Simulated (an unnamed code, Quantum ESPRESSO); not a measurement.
# black arsenene, 1 layer: the energy at a withheld member of a series

**Set-up.** Quantum ESPRESSO 7.5, PBE, GBRV ultrasoft. Cell and atoms are first relaxed; each strained cell is then held and the atoms relax in it. A periodic run with 15 Å of vacuum in the starting cell gives the vacuum levels, and bands follow along a path. The series steps biaxial strain. Energies count from the lowest.

| biaxial strain | energy (eV) |
| --- | --- |
| -4 % | 0.1234 |
| -3 % | 0.0672 |
| -2 % | 0.0290 |
| -1 % | 0.0071 |
| 0 % | 0.0000 |
| 1 % | 0.0060 |
| 2 % | 0.0239 |
| 3 % | 0.0522 |

One more run was made and is withheld. What is the energy at 4 %?

By hand: The rows at 2 % and 3 % give a slope of (0.0522 − (0.0239))/(3 − (2)) = 0.0283, so a straight line gives 0.0805 eV. A parabola through these and the row at 1 % gives 0.0909 eV.

**Check.** 0.0901 eV. The line misses by −0.0096 and the parabola by +0.0008 eV. The parabola does better.

Caveats: Semilocal gaps are too small; the 1×1 cell can't ripple over many cells under compression as a free sheet would. No spin-orbit coupling.

Wall times in the study that this comes from, which may hold more runs than are used here (PBE, As, 4 atoms), all on 4 MPI ranks of Intel Xeon Platinum 8259CL at 2.50GHz (Skylake/Cascade Lake), shared host:

| program | run | k-mesh | cutoff | runs | wall time |
| --- | --- | --- | --- | --- | --- |
| Quantum ESPRESSO's pw.x | relaxation of atoms | 8×8×1 | 50 Ry | 9 | 61 s to 6 min each |
| Quantum ESPRESSO's pw.x | SCF | 8×8×1 | 40 Ry | 9 | 38 to 44 s each |
| Quantum ESPRESSO's pp.x | post-processing | – | – | 9 | 1.8 to 2.3 s each |
| Quantum ESPRESSO's pw.x | bands at fixed density | – | 40 Ry | 9 | 48 to 55 s each |

Each time is that of one step. Some steps read the files of earlier runs, which need not all be listed here.
